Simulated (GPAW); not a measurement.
**Screening of a field by stanene monolayer**

Aim: the dipole that a field along the normal induces in stanene monolayer.

Method: GPAW, PAW setups; layer in a repeated cell with vacuum, relaxation of atoms and in-plane cell, in the first sound run; inputs show where later runs differ, in GPAW 26.7.0.

## (1) The structure

The cell holds 2 atoms: 2 Sn. Cell: a = 4.670 Å, b = 4.670 Å, c = 18.850 Å, α = 90.0°, β = 90.0°, γ = 120.0°. Vacuum lies along c.

## (2) Relaxing the atoms

Forces are removed first; all later runs use this geometry.

Contents of run.py:

```python
import json
import numpy as np
from ase import Atoms
from ase.filters import FrechetCellFilter
from ase.optimize import BFGS
from gpaw import GPAW, PW

slab = Atoms(
    ['Sn', 'Sn'],
    positions=[
        [2.33500, 1.34811, 9.00000],
        [-0.00000, 2.69623, 9.85000]],
    cell=[[4.67, 0.0, 0.0], [-2.335, 4.04434, 0.0], [0.0, 0.0, 18.85]],
    pbc=[True, True, True])

slab.calc = GPAW(mode=PW(600), xc='PBE', kpts={'size': (9, 9, 1), 'gamma': True},
                 occupations={'name': 'fermi-dirac', 'width': 0.05}, nbands='200%',
                 convergence={'density': 1e-05}, maxiter=200,
                 symmetry={'tolerance': 1e-3}, txt='slab.txt')
result = {}
# The in-plane cell is free; stress needs a cell that repeats along all three vectors
path = []
opt = BFGS(FrechetCellFilter(slab, mask=[1, 1, 0, 0, 0, 1]), maxstep=0.2)
opt.attach(lambda: path.append((slab.get_potential_energy(), slab.positions.tolist(), slab.get_forces().tolist())))
result['relaxed'] = bool(opt.run(fmax=0.02, steps=45))
result['path'] = path
result['cell'] = slab.cell.tolist()
print('in-plane lattice', slab.cell.cellpar().round(4)[[0, 1, 5]])
energy = slab.get_potential_energy()
fermi = slab.calc.get_fermi_level()
v = slab.calc.get_electrostatic_potential().mean((0, 1)) - fermi
n = slab.calc.get_pseudo_density().mean((0, 1))
L = slab.cell[2, 2]
z = np.arange(len(v)) * L / len(v)
low, high = slab.positions[:, 2].min(), slab.positions[:, 2].max()
below, above = np.interp([low - 6.8, high + 6.8], z, v)
slopes = [np.interp(x, z, np.gradient(v, z)) for x in (low - 6.8, high + 6.8)]
eps = np.array([[slab.calc.get_eigenvalues(k, s) for k in range(len(slab.calc.get_ibz_k_points()))]
                for s in range(slab.calc.get_number_of_spins())]) - fermi
top, bottom = eps[eps < 0].max(), eps[eps > 0].min()
dipole = slab.get_dipole_moment()[2]
print(f'energy {energy:.4f} eV, Fermi level {fermi:.4f} eV, dipole {dipole:.5f} e A')
print(f'potential 6.8 A off the faces, from the Fermi level: lower {below:.4f} eV, upper {above:.4f} eV')
print(f'slope of the potential there: lower {slopes[0]:.5f}, upper {slopes[1]:.5f} eV/A')
print(f'nearest levels on the mesh: {top:.4f} and {bottom:.4f} eV')
print('magnetic moment', round(slab.get_magnetic_moment(), 3))
result.update(energy=energy, fermi=fermi, dipole=dipole, below=below, above=above, slopes=slopes, edges=[top, bottom],
              z=z.tolist(), v=v.tolist(), n=n.tolist(), positions=slab.positions.tolist(),
              forces=slab.get_forces(apply_constraint=False).tolist(), moments=slab.get_magnetic_moments().tolist())
json.dump(result, open('result.json', 'w'))
```

Run with:

```bash
> OMP_NUM_THREADS=1 OPENBLAS_NUM_THREADS=1 python run.py
```

What it wrote:

```text
Step          Energy          fmax
BFGS:    0       -7.240271        0.030216
BFGS:    1       -7.240297        0.023972
BFGS:    2       -7.240335        0.001472
in-plane lattice [  4.665   4.665 120.   ]
energy -7.2385 eV, Fermi level -2.5464 eV, dipole 0.00000 e A
potential 6.8 A off the faces, from the Fermi level: lower 4.2732 eV, upper 4.2732 eV
slope of the potential there: lower -0.00000, upper 0.00000 eV/A
nearest levels on the mesh: -0.0003 and 0.2524 eV
magnetic moment 0.0
```

It took 97 s on 1 thread of AMD EPYC 7R13 (Zen 3), shared host; peak memory 0.43 GiB.

This step gave:

* dipole along the normal: 1.67e-6 e·Å
* levels nearest the Fermi level on the mesh: -3.00e-4, 0.2524 eV from the Fermi level

Table of electrostatic potential energy of an electron (without an applied field's), less the Fermi level, planar mean by z:

```csv
z (Å),"electrostatic potential energy of an electron (without an applied field's), less the Fermi level, planar mean (eV)"
0.0,4.27
0.5,4.27
1.0,4.27
1.5,4.27
2.0,4.27
2.5,4.27
3.0,4.27
3.5,4.27
4.0,4.27
4.5,4.27
5.0,4.27
5.5,4.27
6.0,4.26
6.5,4.21
7.0,4.06
7.5,3.55
8.0,1.79
8.5,-3.66
9.0,-11.2
9.5,-11.9
10.0,-9.56
10.5,-1.44
11.0,2.56
11.5,3.77
12.0,4.13
12.5,4.23
13.0,4.26
13.5,4.27
14.0,4.27
14.5,4.27
15.0,4.27
15.5,4.27
16.0,4.27
16.5,4.27
17.0,4.27
17.5,4.27
18.0,4.27
18.5,4.27
```

Pseudo valence density, planar mean against z:

```csv
z (Å),"pseudo valence density, planar mean (e/Å³)"
5.0,4.8e-5
5.5,1.7e-4
6.0,6.1e-4
6.5,0.00211
7.0,0.00725
7.5,0.0243
8.0,0.0809
8.5,0.304
9.0,0.835
9.5,0.706
10.0,0.733
10.5,0.195
11.0,0.0557
11.5,0.0171
12.0,0.00505
12.5,0.00146
13.0,4.2e-4
13.5,1.2e-4
14.0,3.2e-5
```

The atoms hardly moved: the energy changed by under 0.1 meV. The largest force left on a free atom is 4.8e-4 eV/Å.

## (3) The slab's potential

With the geometry fixed, the planar mean of the potential gives the vacuum level on each side.

This step: GPAW, PAW setups; slab in vacuum (GPAW 26.7.0).

Changes to run.py since step 2:

```diff
@@ -3,4 +3,2 @@
 from ase import Atoms
-from ase.filters import FrechetCellFilter
-from ase.optimize import BFGS
 from gpaw import GPAW, PW
@@ -10,20 +8,13 @@
     positions=[
-        [2.33500, 1.34811, 9.00000],
-        [-0.00000, 2.69623, 9.85000]],
-    cell=[[4.67, 0.0, 0.0], [-2.335, 4.04434, 0.0], [0.0, 0.0, 18.85]],
-    pbc=[True, True, True])
+        [2.33249, 1.34666, 9.00000],
+        [0.00000, 2.69333, 9.84781]],
+    cell=[[4.66498, -0.0, 0.0], [-2.33249, 4.03999, 0.0], [0.0, 0.0, 18.8478]],
+    pbc=[True, True, False])
 
-slab.calc = GPAW(mode=PW(600), xc='PBE', kpts={'size': (9, 9, 1), 'gamma': True},
+slab.calc = GPAW(mode=PW(400), xc='PBE', kpts={'size': (9, 9, 1), 'gamma': True},
                  occupations={'name': 'fermi-dirac', 'width': 0.05}, nbands='200%',
                  convergence={'density': 1e-05}, maxiter=200,
+                 poissonsolver={'dipolelayer': 'xy'},
                  symmetry={'tolerance': 1e-3}, txt='slab.txt')
 result = {}
-# The in-plane cell is free; stress needs a cell that repeats along all three vectors
-path = []
-opt = BFGS(FrechetCellFilter(slab, mask=[1, 1, 0, 0, 0, 1]), maxstep=0.2)
-opt.attach(lambda: path.append((slab.get_potential_energy(), slab.positions.tolist(), slab.get_forces().tolist())))
-result['relaxed'] = bool(opt.run(fmax=0.02, steps=45))
-result['path'] = path
-result['cell'] = slab.cell.tolist()
-print('in-plane lattice', slab.cell.cellpar().round(4)[[0, 1, 5]])
 energy = slab.get_potential_energy()
```

What it wrote:

```text
energy -6.9916 eV, Fermi level -2.5456 eV, dipole 0.00011 e A
potential 6.8 A off the faces, from the Fermi level: lower 4.2735 eV, upper 4.2729 eV
slope of the potential there: lower -0.00009, upper 0.00009 eV/A
nearest levels on the mesh: -0.0002 and 0.2487 eV
magnetic moment 0.0
```

It took 26 s on 1 thread; peak memory 0.25 GiB.

Numbers from this step:

```
dipole along the normal                    : 1.07e-4 e·Å
levels nearest the Fermi level on the mesh : -2.40e-4, 0.2487 eV from the Fermi level
upper work function                        : 4.273 eV
lower work function                        : 4.274 eV
```

Table of electrostatic potential energy of an electron (without an applied field's), less the Fermi level, planar mean by z:

z (Å), electrostatic potential energy of an electron (without an applied field's), less the Fermi level, planar mean (eV) and a bar from the least value:
```
      0.0        4.3 ##############################
      0.5        4.3 ##############################
      1.0        4.3 ##############################
      1.5        4.3 ##############################
      2.0        4.3 ##############################
      2.5        4.3 ##############################
      3.0        4.3 ##############################
      3.5        4.3 ##############################
      4.0        4.3 ##############################
      4.5        4.3 ##############################
      5.0        4.3 ##############################
      5.5        4.3 ##############################
      6.0        4.3 ##############################
      6.5        4.2 ##############################
      7.0        4.1 ##############################
      7.5        3.5 #############################
      8.0        1.8 #########################
      8.5       -3.7 ###############
      9.0      -11.2 #
      9.5      -11.9 
     10.0       -9.5 ####
     10.5       -1.4 ###################
     11.0        2.6 ###########################
     11.5        3.8 #############################
     12.0        4.1 ##############################
     12.5        4.2 ##############################
     13.0        4.3 ##############################
     13.5        4.3 ##############################
     14.0        4.3 ##############################
     14.5        4.3 ##############################
     15.0        4.3 ##############################
     15.5        4.3 ##############################
     16.0        4.3 ##############################
     16.5        4.3 ##############################
     17.0        4.3 ##############################
     17.5        4.3 ##############################
     18.0        4.3 ##############################
     18.5        4.3 ##############################
```

Table of pseudo valence density, planar mean by z:

```csv
z (Å),"pseudo valence density, planar mean (e/Å³)"
0.00,0
0.63,0
1.26,0
1.88,0
2.51,0
3.14,0
3.77,2.2e-6
4.40,9.9e-6
5.24,8.6e-5
5.86,4.2e-4
6.49,0.00204
7.12,0.00968
7.75,0.0437
8.38,0.207
9.01,0.864
9.63,0.778
10.26,0.384
10.89,0.0723
11.52,0.0161
12.15,0.00343
12.77,7.1e-4
13.40,1.5e-4
14.24,1.8e-5
14.87,3.3e-6
15.50,0
16.13,0
16.75,0
17.38,0
18.01,0
18.64,0
```

The potential is flat to 8.6e-5 eV/Å where it is read, so the vacuum is wide enough.

## (4) In a field

A uniform field along the normal polarises the slab; the atoms stay fixed, so this is the electronic response alone.

Changes to run.py since step 3:

```diff
@@ -4,2 +4,3 @@
 from gpaw import GPAW, PW
+from gpaw.external import ConstantElectricField
 
@@ -17,2 +18,3 @@
                  poissonsolver={'dipolelayer': 'xy'},
+                 external=ConstantElectricField(-0.2, [0, 0, 1]),
                  symmetry={'tolerance': 1e-3}, txt='slab.txt')
```

What it wrote:

```text
energy -6.9996 eV, Fermi level -2.5494 eV, dipole -0.07972 e A
potential 6.8 A off the faces, from the Fermi level: lower 3.8953 eV, upper 4.6612 eV
slope of the potential there: lower -0.00015, upper 0.00002 eV/A
nearest levels on the mesh: -0.0110 and 0.0104 eV
magnetic moment 0.0
```

The job ended after 78 s (1 thread; peak memory 0.36 GiB).

This step gave:

| Quantity | Value |
| --- | --- |
| dipole along the normal | -0.07972 e·Å |
| levels nearest the Fermi level on the mesh | -0.01103, 0.01042 eV from the Fermi level |
| potential below the slab, the applied field's own ramp left out | 3.895 eV from the Fermi level |
| potential above the slab, the applied field's own ramp left out | 4.661 eV from the Fermi level |

Electrostatic potential energy of an electron (without an applied field's), less the Fermi level, planar mean against z:

```csv
z (Å),"electrostatic potential energy of an electron (without an applied field's), less the Fermi level, planar mean (eV)"
0,4.28
1,3.90
2,3.90
3,3.90
4,3.90
5,3.89
6,3.88
7,3.71
8,1.51
9,-11.3
10,-9.43
11,2.85
12,4.50
13,4.65
14,4.66
15,4.66
16,4.66
17,4.66
18,4.66
```

The dipole is now -0.0797 e Å, against 1.1e-4 in the run without a field.

## (5) Field on

Changes to run.py since step 4:

```diff
@@ -18,3 +18,3 @@
                  poissonsolver={'dipolelayer': 'xy'},
-                 external=ConstantElectricField(-0.2, [0, 0, 1]),
+                 external=ConstantElectricField(-0.1, [0, 0, 1]),
                  symmetry={'tolerance': 1e-3}, txt='slab.txt')
```

What it wrote:

```text
energy -6.9936 eV, Fermi level -2.5465 eV, dipole -0.03984 e A
potential 6.8 A off the faces, from the Fermi level: lower 4.0831 eV, upper 4.4658 eV
slope of the potential there: lower -0.00012, upper 0.00005 eV/A
nearest levels on the mesh: -0.0057 and 0.0051 eV
magnetic moment 0.0
```

The job ended after 77 s (1 thread; peak memory 0.36 GiB).

This step gave:

```yaml
dipole_along_the_normal: -0.03984 e·Å
levels_nearest_the_fermi_level_on_the_mesh: -0.005670, 0.005058 eV from the Fermi level
potential_below_the_slab_the_applied_field_s_own_ramp_left_out: 4.083 eV from the Fermi level
potential_above_the_slab_the_applied_field_s_own_ramp_left_out: 4.466 eV from the Fermi level
```

Electrostatic potential energy of an electron (without an applied field's), less the Fermi level, planar mean against z:

| z (Å) | electrostatic potential energy of an electron (without an applied field's), less the Fermi level, planar mean (eV) |
| --- | --- |
| 0.0 | 4.27 |
| 0.5 | 4.08 |
| 1.0 | 4.08 |
| 1.5 | 4.08 |
| 2.0 | 4.08 |
| 2.5 | 4.08 |
| 3.0 | 4.08 |
| 3.5 | 4.08 |
| 4.0 | 4.08 |
| 4.5 | 4.08 |
| 5.0 | 4.08 |
| 5.5 | 4.08 |
| 6.0 | 4.07 |
| 6.5 | 4.03 |
| 7.0 | 3.88 |
| 7.5 | 3.38 |
| 8.0 | 1.64 |
| 8.5 | -3.77 |
| 9.0 | -11.3 |
| 9.5 | -11.9 |
| 10.0 | -9.48 |
| 10.5 | -1.33 |
| 11.0 | 2.70 |
| 11.5 | 3.94 |
| 12.0 | 4.31 |
| 12.5 | 4.42 |
| 13.0 | 4.45 |
| 13.5 | 4.46 |
| 14.0 | 4.46 |
| 14.5 | 4.47 |
| 15.0 | 4.47 |
| 15.5 | 4.47 |
| 16.0 | 4.47 |
| 16.5 | 4.47 |
| 17.0 | 4.47 |
| 17.5 | 4.47 |
| 18.0 | 4.47 |
| 18.5 | 4.44 |

The dipole is now -0.0398 e Å, against 1.1e-4 in the run without a field.

## (6) In a field

Changes to run.py since step 5:

```diff
@@ -18,3 +18,3 @@
                  poissonsolver={'dipolelayer': 'xy'},
-                 external=ConstantElectricField(-0.1, [0, 0, 1]),
+                 external=ConstantElectricField(-0.05, [0, 0, 1]),
                  symmetry={'tolerance': 1e-3}, txt='slab.txt')
```

What it wrote:

```text
energy -6.9921 eV, Fermi level -2.5458 eV, dipole -0.01992 e A
potential 6.8 A off the faces, from the Fermi level: lower 4.1778 eV, upper 4.3692 eV
slope of the potential there: lower -0.00010, upper 0.00007 eV/A
nearest levels on the mesh: -0.0030 and 0.0024 eV
magnetic moment 0.0
```

The job ended after 81 s (1 thread; peak memory 0.36 GiB).

Table of electrostatic potential energy of an electron (without an applied field's), less the Fermi level, planar mean by z:

| z (Å) | electrostatic potential energy of an electron (without an applied field's), less the Fermi level, planar mean (eV) |
| --- | --- |
| 0.0 | 4.27 |
| 0.5 | 4.18 |
| 1.0 | 4.18 |
| 1.5 | 4.18 |
| 2.0 | 4.18 |
| 2.5 | 4.18 |
| 3.0 | 4.18 |
| 3.5 | 4.18 |
| 4.0 | 4.18 |
| 4.5 | 4.18 |
| 5.0 | 4.18 |
| 5.5 | 4.17 |
| 6.0 | 4.16 |
| 6.5 | 4.12 |
| 7.0 | 3.97 |
| 7.5 | 3.46 |
| 8.0 | 1.71 |
| 8.5 | -3.72 |
| 9.0 | -11.3 |
| 9.5 | -11.9 |
| 10.0 | -9.51 |
| 10.5 | -1.38 |
| 11.0 | 2.63 |
| 11.5 | 3.86 |
| 12.0 | 4.22 |
| 12.5 | 4.33 |
| 13.0 | 4.36 |
| 13.5 | 4.37 |
| 14.0 | 4.37 |
| 14.5 | 4.37 |
| 15.0 | 4.37 |
| 15.5 | 4.37 |
| 16.0 | 4.37 |
| 16.5 | 4.37 |
| 17.0 | 4.37 |
| 17.5 | 4.37 |
| 18.0 | 4.37 |
| 18.5 | 4.36 |

## (7) Field on

Changes to run.py since step 6:

```diff
@@ -18,3 +18,3 @@
                  poissonsolver={'dipolelayer': 'xy'},
-                 external=ConstantElectricField(-0.05, [0, 0, 1]),
+                 external=ConstantElectricField(0.05, [0, 0, 1]),
                  symmetry={'tolerance': 1e-3}, txt='slab.txt')
```

What it wrote:

```text
energy -6.9921 eV, Fermi level -2.5458 eV, dipole 0.01992 e A
potential 6.8 A off the faces, from the Fermi level: lower 4.3692 eV, upper 4.1778 eV
slope of the potential there: lower -0.00007, upper 0.00010 eV/A
nearest levels on the mesh: -0.0030 and 0.0024 eV
magnetic moment 0.0
```

Elapsed: 81 s, on 1 thread; peak memory 0.36 GiB.

The electrostatic potential energy of an electron (without an applied field's), less the Fermi level, planar mean by z:

```
z (Å)  electrostatic potential energy of an electron (without an applied field's), less the Fermi level, planar mean (eV)
    0                                                                                                                4.27
    1                                                                                                                4.37
    2                                                                                                                4.37
    3                                                                                                                4.37
    4                                                                                                                4.37
    5                                                                                                                4.37
    6                                                                                                                4.35
    7                                                                                                                4.15
    8                                                                                                                1.84
    9                                                                                                               -11.2
   10                                                                                                               -9.56
   11                                                                                                                2.49
   12                                                                                                                4.04
   13                                                                                                                4.17
   14                                                                                                                4.18
   15                                                                                                                4.18
   16                                                                                                                4.18
   17                                                                                                                4.18
   18                                                                                                                4.18
```

## (8) In a field

Changes to run.py since step 7:

```diff
@@ -18,3 +18,3 @@
                  poissonsolver={'dipolelayer': 'xy'},
-                 external=ConstantElectricField(0.05, [0, 0, 1]),
+                 external=ConstantElectricField(0.1, [0, 0, 1]),
                  symmetry={'tolerance': 1e-3}, txt='slab.txt')
```

What it wrote:

```text
energy -6.9936 eV, Fermi level -2.5465 eV, dipole 0.03984 e A
potential 6.8 A off the faces, from the Fermi level: lower 4.4658 eV, upper 4.0831 eV
slope of the potential there: lower -0.00005, upper 0.00012 eV/A
nearest levels on the mesh: -0.0057 and 0.0051 eV
magnetic moment 0.0
```

It took 79 s on 1 thread; peak memory 0.36 GiB.

Table of electrostatic potential energy of an electron (without an applied field's), less the Fermi level, planar mean by z:

z (Å), electrostatic potential energy of an electron (without an applied field's), less the Fermi level, planar mean (eV) and a bar from the least value:
```
        0        4.3 ##############################
        1        4.5 ##############################
        2        4.5 ##############################
        3        4.5 ##############################
        4        4.5 ##############################
        5        4.5 ##############################
        6        4.4 ##############################
        7        4.2 ##############################
        8        1.9 #########################
        9      -11.2 
       10       -9.6 ###
       11        2.4 ##########################
       12        3.9 #############################
       13        4.1 #############################
       14        4.1 #############################
       15        4.1 #############################
       16        4.1 #############################
       17        4.1 #############################
       18        4.1 #############################
```

The dipole is now 0.0398 e Å, against 1.1e-4 in the run without a field.

[end of part 1 of 2]

[Logs are printed without paths, hosts, clocks, repeated set-up lines and the standing remarks that a program may print on its own settings, such as how far it seeks lower states.]

[Hosts, paths, dates, database ids (printed as entryN), source tags and the programs' standing remarks are cut or masked in the printed files.]
